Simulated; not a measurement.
# The stack of 1T-ZnBr2 under 2H-MoSSe, upper layer turned by 180° between two gates, part 3 of 4

How does the stack of 1T-ZnBr2 under 2H-MoSSe, upper layer turned by 180° take up charge from its gate?

Plane-wave DFT, PBE-D3(BJ), built-in PAW.

So far, potential beyond the upper barrier and gate, less the barrier, from the Fermi level (eV): step 3 (gated layer, added electrons 0, start network) 5.24; step 4 (gated layer, added electrons 3×10¹³ per cm², start atoms) 4.03.

## Step 8: Gated layer, added electrons 15×10¹³ per cm²

The input, input.yaml:

```yaml
crystal:
  lattice:
    - [3.4141573235, 0.0, 0.0]
    - [-1.7070786618, 2.9567469747, 0.0]
    - [0.0, 0.0, 48.9434847104]
  atoms:
    - { symbol: Br, position: [0.6666666667, 0.3333333333, 0.4025050549] }
    - { symbol: Zn, position: [0.0, 0.0, 0.4355179263] }
    - { symbol: Br, position: [0.3333333333, 0.6666666667, 0.4684730777] }
    - { symbol: Se, position: [0.0, 0.0, 0.5338352671] }
    - { symbol: Mo, position: [0.3333333333, 0.6666666667, 0.5673956131] }
    - { symbol: S, position: [0.0, 0.0, 0.5974949451] }
  periodic: [true, true, false]
  symmetry: { detect: true }
total_charge: -0.151422
kpoints:
  mp_grid: { grid: [54, 54, 1] }
  band_path:
    path: [[0, 0, 0], [0.5, 0, 0], [0.33333333, 0.33333333, 0], [0, 0, 0]]
    npoints: 16
hamiltonian:
  xc: pbe
  dispersion: d3bj
scf:
  occupations: { method: fermi_dirac, width: 0.02585 }
  convergence: { dr2_threshold: 1.0e-10 }
output:
  forces: true
  eigenvalues: true
  dos: { projected: true, e_range: [-3, 3], de: 0.01 }
  write_potential: true
  write_density: true
  volumetric_format: npy
  elf: true
external_charges:
  - { charge: 0, barrier: 10, axis: 3, height: 31.743, sigma: 0.25 }
  - { charge: 0.075711, axis: 3, height: 33.243, sigma: 0.33 }
  - { charge: 0, barrier: 10, axis: 3, height: 17.2, sigma: 0.25 }
  - { charge: 0.075711, axis: 3, height: 15.7, sigma: 0.33 }
```

Command:

```
> dft run input.yaml --threads 4 --pin off --max-ram 12288MiB --backend cpu --events-out ev --progress --plain --runs-dir out
```

Numbers of over 12 decimals in the logs are rounded to 6 here.

Log:

```text
[...]
Crystal: 6 atoms, lattice volume = 494.075 Å³
Basis set: ecut = 420 eV, 9655 PW (Γ), exchange–correlation on 48×48×720 points (8 copies of the dense FFT grid, shifted against one another)
Bands: 38, of which v1, the nominal top of the filled ones, is band 31 counted from 1 (30 counted from 0)
Symmetry: 6 space group operations
[...]
k-points: 271 of 2916 (time reversal used)
[...]
--- Band table (eV; the first three rows and the last of 271) ---
  k-point 0: bands = [... 27 lower, -2.3848, -2.3848, -2.2236, -0.5188, 1.2925, 1.5422, 1.5422, 1.9004, ... 3 higher]
  k-point 1: bands = [... 27 lower, -2.4396, -2.3896, -2.1741, -0.5221, 1.3030, 1.5347, 1.5498, 1.8894, ... 3 higher]
  k-point 2: bands = [... 27 lower, -2.4583, -2.4032, -2.0905, -0.5326, 1.3295, 1.5155, 1.5720, 1.8601, ... 3 higher]
  k-point 270: bands = [... 27 lower, -4.1160, -3.4581, -2.7271, -1.0098, 0.1569, 1.0105, 2.0162, 2.0301, ... 3 higher]
[key lines of the parts left out:]
SCF converged after 23 iterations
Free energy (F): -20218.708376 eV
Fermi energy:    0.406615 eV
```

The job ended after 6.1 min (4 threads of Arm Neoverse V1, shared host; peak memory 3.4 GiB; 24 min of CPU time).

Against the uncharged case this takes +5.22 V.

## Step 9: Gated layer, added electrons -15×10¹³ per cm²

Edit input.yaml of step 8 so:

```diff
@@ -14,3 +14,3 @@
   symmetry: { detect: true }
-total_charge: -0.151422
+total_charge: 0.151422
 kpoints:
@@ -36,4 +36,4 @@
   - { charge: 0, barrier: 10, axis: 3, height: 31.743, sigma: 0.25 }
-  - { charge: 0.075711, axis: 3, height: 33.243, sigma: 0.33 }
+  - { charge: -0.075711, axis: 3, height: 33.243, sigma: 0.33 }
   - { charge: 0, barrier: 10, axis: 3, height: 17.2, sigma: 0.25 }
-  - { charge: 0.075711, axis: 3, height: 15.7, sigma: 0.33 }
+  - { charge: -0.075711, axis: 3, height: 15.7, sigma: 0.33 }
```

Log:

```text
[...]
Crystal: 6 atoms, lattice volume = 494.075 Å³
Basis set: ecut = 420 eV, 9655 PW (Γ), exchange–correlation on 48×48×720 points (8 copies of the dense FFT grid, shifted against one another)
Bands: 38, of which v1, the nominal top of the filled ones, is band 31 counted from 1 (30 counted from 0)
Symmetry: 6 space group operations
[...]
k-points: 271 of 2916 (time reversal used)
[...]
--- Band table (eV; the first three rows and the last of 271) ---
  k-point 0: bands = [... 27 lower, -10.4134, -9.9430, -9.9430, -9.7065, -7.7533, -7.7533, -7.3789, -7.3789, ... 3 higher]
  k-point 1: bands = [... 27 lower, -10.4194, -9.9657, -9.9457, -9.7112, -7.7625, -7.7456, -7.3924, -7.3849, ... 3 higher]
  k-point 2: bands = [... 27 lower, -10.4372, -10.0322, -9.9536, -9.7256, -7.7891, -7.7228, -7.4297, -7.4027, ... 3 higher]
  k-point 270: bands = [... 27 lower, -11.8653, -11.6571, -11.5015, -10.3607, -9.2646, -7.3444, -7.1785, -6.5463, ... 3 higher]
[key lines of the parts left out:]
SCF converged after 20 iterations
Free energy (F): -20217.262707 eV
Fermi energy:    -9.968942 eV
```

Wall time 5.5 min (4 threads); peak memory 3.4 GiB; 22 min of CPU time.

Against the uncharged case this takes -5.16 V.

## Step 10: The series together

This step: plane-wave DFT, PBE-D3(BJ), built-in PAW; charging by gates.

The potential behind each gate is read from every run and counted from the uncharged case.

Voltage on the gate against the layer's Fermi level, from the uncharged case, mean of the two gates. The gate voltage by added electrons:

```tsv
added electrons (10¹³ per cm²)	gate voltage (V)
-15.0	-5.16
-8.0	-3.08
-3.0	-1.32
0.0	0
3.0	1.37
8.0	3.19
15.0	5.22
```

Charge step over voltage step between neighbouring densities. Table of total capacitance by added electrons:

```tsv
added electrons (10¹³ per cm²)	total capacitance (µF/cm²)
-11.50	5.40
-5.50	4.54
-1.50	3.65
1.50	3.50
5.50	4.42
11.50	5.52
```

By hand: 10¹³ electrons per cm² are 0.001 e/Å², which by Gauss's law end a field of 0.181 V/Å. At 15×10¹³ holes per cm², shared by two gates, the field towards a gate is 1.357 V/Å, which over the 4 Å from the outer atoms would drop 5.43 V; the run needs 5.16 V.

## Step 11: Relaxing the charged layer, added electrons -15×10¹³ per cm²

This step: plane-wave DFT, PBE-D3(BJ), built-in PAW.

The charge changes the bonds and the gates pull on the outer atoms, so the atoms are relaxed, with one height held.

input.yaml, the sections that differ from step 9:

```yaml
kpoints:
  mp_grid: { grid: [18, 18, 1] }
scf:
  occupations: { method: fermi_dirac, width: 0.05 }
  convergence: { dr2_threshold: 1.0e-09 }
relax:
  f_tol: 0.003
  max_steps: 50
  constraints: [{ site: 3, fix: z }]
output:
  write_potential: true
  write_density: true
  volumetric_format: npy
# crystal, total_charge, hamiltonian, external_charges: as in step 9
```

Log:

```text
[...]
Crystal: 6 atoms, lattice volume = 494.075 Å³
Basis set: ecut = 420 eV, 9655 PW (Γ), exchange–correlation on 48×48×720 points (8 copies of the dense FFT grid, shifted against one another)
Bands: 38, of which v1, the nominal top of the filled ones, is band 31 counted from 1 (30 counted from 0)
Symmetry: 6 space group operations
[...]
k-points: 37 of 324 (time reversal used)
[...]
SCF iter   1: F=—  HF=-20219.135551 eV  |F-HF|=—  |Δ(HF+E_count)|=         —  Δρ=3.20e-2  dr2=9.15e0  ethr=3.10e-3  ⟨swp⟩=23.0  Hψ=14048  notcnv=0  defer=1
[...]
SCF iter  17: F=-20217.265701 eV  HF=-20217.265701 eV  |F-HF|=1.08e-9  |Δ(HF+E_count)|=  2.26e-10  Δρ=1.58e-7  dr2=3.17e-10  ethr=1.62e-12  ⟨swp⟩=12.9  Hψ=15365  notcnv=0
SCF 1 converged in 17 iterations: F = -20217.265701 eV  dr2 = 3.17e-10
[...]
relax step   1: F+E_penalty+E_count = -20217.26570122 eV  Δ(F+E_penalty+E_count) = +0.000e0 eV  max|allowed force component| = 3.063e-1 eV/Å  Δτ_max = 0.0000 Å  (17 SCF iters, accepted)
[...]
SCF iter  11: F=-20217.271833 eV  HF=-20217.271833 eV  |F-HF|=4.70e-9  |Δ(HF+E_count)|=   2.89e-8  Δρ=1.76e-7  dr2=4.75e-10  ethr=1.62e-12  ⟨swp⟩=15.1  Hψ=14241  notcnv=0
SCF 2 converged in 11 iterations: F = -20217.271833 eV  dr2 = 4.75e-10
relax step   2: F+E_penalty+E_count = -20217.27183264 eV  Δ(F+E_penalty+E_count) = -6.131e-3 eV  max|allowed force component| = 1.257e-1 eV/Å  Δτ_max = 0.1779 Å  (11 SCF iters, accepted)
SCF iter   1: F=—  HF=-20217.280275 eV  |F-HF|=—  |Δ(HF+E_count)|=         —  Δρ=2.69e-3  dr2=3.18e-2  ethr=5.30e-4  ⟨swp⟩=7.5  Hψ=4794  notcnv=0  defer=78
[...]
SCF iter  10: F=-20217.275823 eV  HF=-20217.275823 eV  |F-HF|=1.21e-8  |Δ(HF+E_count)|=   1.10e-8  Δρ=3.31e-7  dr2=2.48e-10  ethr=1.62e-12  ⟨swp⟩=15.8  Hψ=15143  notcnv=0
SCF 3 converged in 10 iterations: F = -20217.275823 eV  dr2 = 2.48e-10
relax step   3: F+E_penalty+E_count = -20217.27582313 eV  Δ(F+E_penalty+E_count) = -3.990e-3 eV  max|allowed force component| = 5.820e-2 eV/Å  Δτ_max = 0.0919 Å  (10 SCF iters, accepted)
[...]
relax step   4: F+E_penalty+E_count = -20217.27597554 eV  Δ(F+E_penalty+E_count) = -1.524e-4 eV  max|allowed force component| = 2.588e-2 eV/Å  Δτ_max = 0.0063 Å  (9 SCF iters, accepted)
[...]
relax step   5: F+E_penalty+E_count = -20217.27593739 eV  Δ(F+E_penalty+E_count) = +3.815e-5 eV  max|allowed force component| = 3.533e-2 eV/Å  Δτ_max = 0.0045 Å  (8 SCF iters, rejected (line search))
[...]
relax step   6: F+E_penalty+E_count = -20217.27603051 eV  Δ(F+E_penalty+E_count) = -5.497e-5 eV  max|allowed force component| = 4.119e-3 eV/Å  Δτ_max = 0.0022 Å  (7 SCF iters, accepted)
SCF iter   1: F=—  HF=-20217.276138 eV  |F-HF|=—  |Δ(HF+E_count)|=         —  Δρ=4.89e-5  dr2=2.18e-5  ethr=3.99e-7  ⟨swp⟩=2.9  Hψ=2921  notcnv=0  defer=79
[...]
SCF iter   8: F=-20217.276034 eV  HF=-20217.276034 eV  |F-HF|=6.26e-10  |Δ(HF+E_count)|=   1.92e-9  Δρ=1.21e-7  dr2=4.46e-10  ethr=1.62e-12  ⟨swp⟩=13.5  Hψ=12900  notcnv=0
SCF 7 converged in 8 iterations: F = -20217.276034 eV  dr2 = 4.46e-10
relax step   7: F+E_penalty+E_count = -20217.27603362 eV  Δ(F+E_penalty+E_count) = -3.107e-6 eV  max|allowed force component| = 2.720e-4 eV/Å  Δτ_max = 0.0021 Å  (8 SCF iters, accepted)
[...]
the band table was solved once a step of the walk had ended and its energy, with any forces and stress, was formed, with the checks that follow a solve (10453 applications of the Hamiltonian). They found nothing against the state; the energy, forces and stress were not computed again (output.eigenvalues in the input reference)
SCF converged after 8 iterations
Free energy (F): -20217.276034 eV
[...]
Internal energy: -20217.269587 eV  (E = F + TS)
E sigma→0 (E₀):  -20217.272810 eV
Entropy (-TS):   -0.006446 eV (-1.074 meV/atom)
Fermi energy:    -9.996633 eV
[...]
--- Forces (eV/Å), atoms and charges each counted from 1 ---
  atom   1  Br     0.00000000    -0.00000000    -0.00012950
  atom   2  Zn    -0.00000000    -0.00000000    -0.00017570
  atom   3  Br     0.00000000     0.00000000    -0.00027201
  atom   4  Se    -0.00000000     0.00000000    -0.00648618
  atom   5  Mo     0.00000000     0.00000000     0.00019242
  atom   6  S     -0.00000000     0.00000000     0.00006522
  external charge   1     0.00000000     0.00000000     0.06373654
  external charge   2     0.00000000     0.00000000    -0.05137773
  external charge   3     0.00000000     0.00000000    -0.05692989
  external charge   4     0.00000000     0.00000000     0.05137744
  max |Σ_I F_I| component, the external charges' with the atoms': 6.09e-7 eV/Å
--- Band table (eV; the first three rows and the last of 37) ---
  k-point 0: bands = [... 27 lower, -10.3818, -10.0304, -10.0304, -9.6976, -7.7872, -7.7872, -7.4050, -7.4050, ... 3 higher]
  k-point 1: bands = [... 27 lower, -10.4391, -10.2183, -10.0498, -9.7434, -7.8719, -7.7192, -7.4995, -7.4584, ... 3 higher]
  k-point 2: bands = [... 27 lower, -10.6213, -10.5948, -10.1090, -9.8983, -8.0467, -7.6583, -7.6237, -7.5169, ... 3 higher]
  k-point 36: bands = [... 27 lower, -11.8853, -11.6437, -11.5887, -10.4243, -9.3363, -7.3886, -7.1980, -6.5832, ... 3 higher]
--- Relaxed structure (7 steps of the walk, 6 accepted, 0 SCFs on fresh bases) ---
  F+E_penalty+E_count = -20217.27603362 eV   max|allowed force component| = 2.720e-4 eV/Å
  cell:  # Å, volume = 494.0747 Å³
    - [3.414157, 2.886751787165526e-11, 0.0]
    - [-1.707079, 2.956747, 0.0]
    - [0.0, 0.0, 48.9434847104]
  atoms:
    - { symbol: Br, position: [0.666667, 0.333333, 0.404311] }
    - { symbol: Zn, position: [-1.187556467923159e-17, -1.860681659287819e-17, 0.436610] }
    - { symbol: Br, position: [0.333333, 0.666667, 0.470300] }
[...]
- { symbol: Mo, position: [0.333333, 0.666667, 0.567508] }
    - { symbol: S, position: [-1.3788805298627403e-17, -1.8178233020078166e-17, 0.597187] }
```

Run time: 2.5 min. Hardware: 4 threads; peak memory 1.2 GiB; 9.7 min of CPU time.

Relaxation path:

```tsv
step	energy less that of the first step (eV)	largest force component (eV/Å)
1	0.0000	0.3063
2	-0.0061	0.1257
3	-0.0101	0.0582
4	-0.0103	0.0259
5	-0.0102	0.0353
6	-0.0103	0.0041
7	-0.0103	0.0003
```

Relaxation step 5 was tried and not accepted.

Forces are held to the 6 operations that the run works with; a distortion that breaks them can't arise in this run.

The atoms that moved most (Å):

```tsv
atom	dx	dy	dz	length
Br3	0.000	0.000	0.089	0.089
Br1	0.000	0.000	0.088	0.088
Zn2	0.000	0.000	0.053	0.053
S6	0.000	0.000	-0.015	0.015
Mo5	0.000	0.000	0.006	0.006
```

The relaxed structure:

```xyz
6
Lattice="3.4142 0.0000 0.0000 -1.7071 2.9567 0.0000 0.0000 0.0000 48.9435" Properties=species:S:1:pos:R:3
Br    1.7071    0.9856   19.7884
Zn    0.0000    0.0000   21.3692
Br    0.0000    1.9712   23.0181
Se    0.0000    0.0000   26.1278
Mo    0.0000    1.9712   27.7758
S     0.0000    0.0000   29.2284
```

This step gave:

```yaml
energy_at_zero_smearing: -20217.2728 eV
potential_beyond_the_upper_barrier_and_gate_less_the_barrier_from_the_fermi_level: 9.866 eV
```

The relaxation took 7 steps and lowered the energy by 0.010 eV; the largest force on the free atoms ends at 2.7e-4 eV/Å.

## Step 12: Relaxing the charged layer, added electrons 15×10¹³ per cm²

Edit input.yaml of step 11 so:

```diff
@@ -14,3 +14,3 @@
   symmetry: { detect: true }
-total_charge: 0.151422
+total_charge: -0.151422
 kpoints:
@@ -29,5 +29,5 @@
   - { charge: 0, barrier: 10, axis: 3, height: 31.743, sigma: 0.25 }
-  - { charge: -0.075711, axis: 3, height: 33.243, sigma: 0.33 }
+  - { charge: 0.075711, axis: 3, height: 33.243, sigma: 0.33 }
   - { charge: 0, barrier: 10, axis: 3, height: 17.2, sigma: 0.25 }
-  - { charge: -0.075711, axis: 3, height: 15.7, sigma: 0.33 }
+  - { charge: 0.075711, axis: 3, height: 15.7, sigma: 0.33 }
 output:
```

Log:

```text
[...]
Crystal: 6 atoms, lattice volume = 494.075 Å³
Basis set: ecut = 420 eV, 9655 PW (Γ), exchange–correlation on 48×48×720 points (8 copies of the dense FFT grid, shifted against one another)
Bands: 38, of which v1, the nominal top of the filled ones, is band 31 counted from 1 (30 counted from 0)
Symmetry: 6 space group operations
[...]
k-points: 37 of 324 (time reversal used)
[...]
SCF iter   1: F=—  HF=-20220.519644 eV  |F-HF|=—  |Δ(HF+E_count)|=         —  Δρ=2.99e-2  dr2=8.02e0  ethr=3.10e-3  ⟨swp⟩=22.5  Hψ=12850  notcnv=0
[...]
SCF iter  23: F=-20218.711641 eV  HF=-20218.711641 eV  |F-HF|=1.42e-10  |Δ(HF+E_count)|=  9.86e-10  Δρ=1.34e-7  dr2=1.14e-10  ethr=1.61e-12  ⟨swp⟩=10.1  Hψ=11244  notcnv=0
SCF 1 converged in 23 iterations: F = -20218.711641 eV  dr2 = 1.14e-10
[...]
relax step   1: F+E_penalty+E_count = -20218.71164089 eV  Δ(F+E_penalty+E_count) = +0.000e0 eV  max|allowed force component| = 4.029e-1 eV/Å  Δτ_max = 0.0000 Å  (23 SCF iters, accepted)
[...]
SCF iter  11: F=-20218.723374 eV  HF=-20218.723374 eV  |F-HF|=4.02e-9  |Δ(HF+E_count)|=   9.49e-9  Δρ=2.36e-7  dr2=2.89e-10  ethr=1.61e-12  ⟨swp⟩=11.5  Hψ=14395  notcnv=0
SCF 2 converged in 11 iterations: F = -20218.723374 eV  dr2 = 2.89e-10
relax step   2: F+E_penalty+E_count = -20218.72337433 eV  Δ(F+E_penalty+E_count) = -1.173e-2 eV  max|allowed force component| = 2.205e-1 eV/Å  Δτ_max = 0.1942 Å  (11 SCF iters, accepted)
SCF iter   1: F=—  HF=-20218.729916 eV  |F-HF|=—  |Δ(HF+E_count)|=         —  Δρ=1.28e-3  dr2=7.46e-3  ethr=1.08e-4  ⟨swp⟩=6.8  Hψ=4826  notcnv=0  defer=2
[...]
SCF iter  10: F=-20218.728763 eV  HF=-20218.728763 eV  |F-HF|=3.33e-9  |Δ(HF+E_count)|=   1.12e-8  Δρ=2.13e-7  dr2=7.37e-10  ethr=1.61e-12  ⟨swp⟩=13.4  Hψ=13221  notcnv=0
SCF 3 converged in 10 iterations: F = -20218.728763 eV  dr2 = 7.37e-10
relax step   3: F+E_penalty+E_count = -20218.72876345 eV  Δ(F+E_penalty+E_count) = -5.389e-3 eV  max|allowed force component| = 7.369e-2 eV/Å  Δτ_max = 0.0521 Å  (10 SCF iters, accepted)
[...]
relax step   4: F+E_penalty+E_count = -20218.72907710 eV  Δ(F+E_penalty+E_count) = -3.136e-4 eV  max|allowed force component| = 2.209e-2 eV/Å  Δτ_max = 0.0058 Å  (9 SCF iters, accepted)
SCF iter   1: F=—  HF=-20218.729212 eV  |F-HF|=—  |Δ(HF+E_count)|=         —  Δρ=6.45e-5  dr2=8.90e-5  ethr=3.25e-6  ⟨swp⟩=2.3  Hψ=2836  notcnv=0  defer=2
[...]
SCF iter   8: F=-20218.729103 eV  HF=-20218.729103 eV  |F-HF|=1.76e-9  |Δ(HF+E_count)|=   1.40e-8  Δρ=2.20e-7  dr2=6.03e-10  ethr=1.61e-12  ⟨swp⟩=13.6  Hψ=13269  notcnv=0
SCF 5 converged in 8 iterations: F = -20218.729103 eV  dr2 = 6.03e-10
relax step   5: F+E_penalty+E_count = -20218.72910267 eV  Δ(F+E_penalty+E_count) = -2.557e-5 eV  max|allowed force component| = 2.850e-3 eV/Å  Δτ_max = 0.0034 Å  (8 SCF iters, accepted)
[...]
SCF converged after 8 iterations
Free energy (F): -20218.729103 eV
[...]
Internal energy: -20218.720997 eV  (E = F + TS)
E sigma→0 (E₀):  -20218.725050 eV
Entropy (-TS):   -0.008106 eV (-1.351 meV/atom)
Fermi energy:    0.373295 eV
[...]
--- Forces (eV/Å), atoms and charges each counted from 1 ---
  atom   1  Br     0.00000000    -0.00000000    -0.00013089
  atom   2  Zn     0.00000000     0.00000000    -0.00250716
  atom   3  Br     0.00000000     0.00000000     0.00285024
  atom   4  Se    -0.00000000     0.00000000    -0.01715796
  atom   5  Mo     0.00000000     0.00000000    -0.00147561
  atom   6  S     -0.00000000     0.00000000    -0.00091639
  external charge   1     0.00000000     0.00000000     0.12306807
  external charge   2     0.00000000     0.00000000    -0.05135828
  external charge   3     0.00000000     0.00000000    -0.10374301
  external charge   4     0.00000000     0.00000000     0.05136260
  max |Σ_I F_I| component, the external charges' with the atoms': 8.39e-6 eV/Å
--- Band table (eV; the first three rows and the last of 37) ---
  k-point 0: bands = [... 27 lower, -2.4549, -2.4549, -2.1739, -0.4864, 1.3181, 1.5370, 1.5370, 1.9147, ... 3 higher]
  k-point 1: bands = [... 27 lower, -2.5527, -2.4915, -1.9859, -0.5206, 1.3532, 1.5058, 1.6056, 1.8478, ... 3 higher]
  k-point 2: bands = [... 27 lower, -2.6776, -2.5619, -1.8047, -0.6483, 1.2318, 1.5049, 1.6923, 1.8181, ... 3 higher]
  k-point 36: bands = [... 27 lower, -4.1507, -3.4556, -2.7247, -1.0523, 0.1004, 1.0098, 2.0268, 2.0423, ... 3 higher]
--- Relaxed structure (5 steps of the walk, 5 accepted, 0 SCFs on fresh bases) ---
  F+E_penalty+E_count = -20218.72910267 eV   max|allowed force component| = 2.850e-3 eV/Å
  cell:  # Å, volume = 494.0747 Å³
    - [3.414157, 2.886751787165526e-11, 0.0]
    - [-1.707079, 2.956747, 0.0]
    - [0.0, 0.0, 48.9434847104]
  atoms:
    - { symbol: Br, position: [0.666667, 0.333333, 0.404902] }
    - { symbol: Zn, position: [-9.60877037307191e-18, -1.9114599457557e-17, 0.438697] }
    - { symbol: Br, position: [0.333333, 0.666667, 0.470920] }
[...]
- { symbol: Mo, position: [0.333333, 0.666667, 0.567108] }
    - { symbol: S, position: [-1.48116243664668e-17, -1.7949112100326297e-17, 0.596869] }
```

Elapsed: 2 min, on 4 threads; peak memory 1.2 GiB; 8 min of CPU time.

Relaxation path:

```tsv
step	energy less that of the first step (eV)	largest force component (eV/Å)
1	0.0000	0.4029
2	-0.0117	0.2205
3	-0.0171	0.0737
4	-0.0174	0.0221
5	-0.0175	0.0029
```

Forces are held to the 6 operations that the run works with; a distortion that breaks them can't arise in this run.

The atoms that moved most (Å):

```tsv
atom	dx	dy	dz	length
Zn2	0.000	0.000	0.156	0.156
Br3	0.000	0.000	0.120	0.120
Br1	0.000	0.000	0.117	0.117
S6	0.000	0.000	-0.031	0.031
Mo5	0.000	0.000	-0.014	0.014
```

Final coordinates:

```xyz
6
Lattice="3.4142 0.0000 0.0000 -1.7071 2.9567 0.0000 0.0000 0.0000 48.9435" Properties=species:S:1:pos:R:3
Br    1.7071    0.9856   19.8173
Zn    0.0000    0.0000   21.4714
Br    0.0000    1.9712   23.0484
Se    0.0000    0.0000   26.1278
Mo    0.0000    1.9712   27.7563
S     0.0000    0.0000   29.2129
```

This step gave:

- energy at zero smearing: -20218.7250 eV
- potential beyond the upper barrier and gate, less the barrier, from the Fermi level: 0.4780 eV

The relaxation took 5 steps and lowered the energy by 0.017 eV; the largest force on the free atoms ends at 0.0029 eV/Å.

[end of part 3 of 4]

[Logs are printed without paths, hosts, clocks, repeated set-up lines and the standing remarks that a program may print on its own settings, such as how far it seeks lower states.]

[Hosts, paths, dates, database ids (printed as entryN), source tags and the programs' standing remarks are cut or masked in the printed files.]

[Maps of the electrostatic potential energy from the program leave out the sawtooth potential of an applied field or a dipole correction, so their vacuum need not be flat; planar profiles and work functions include it.]
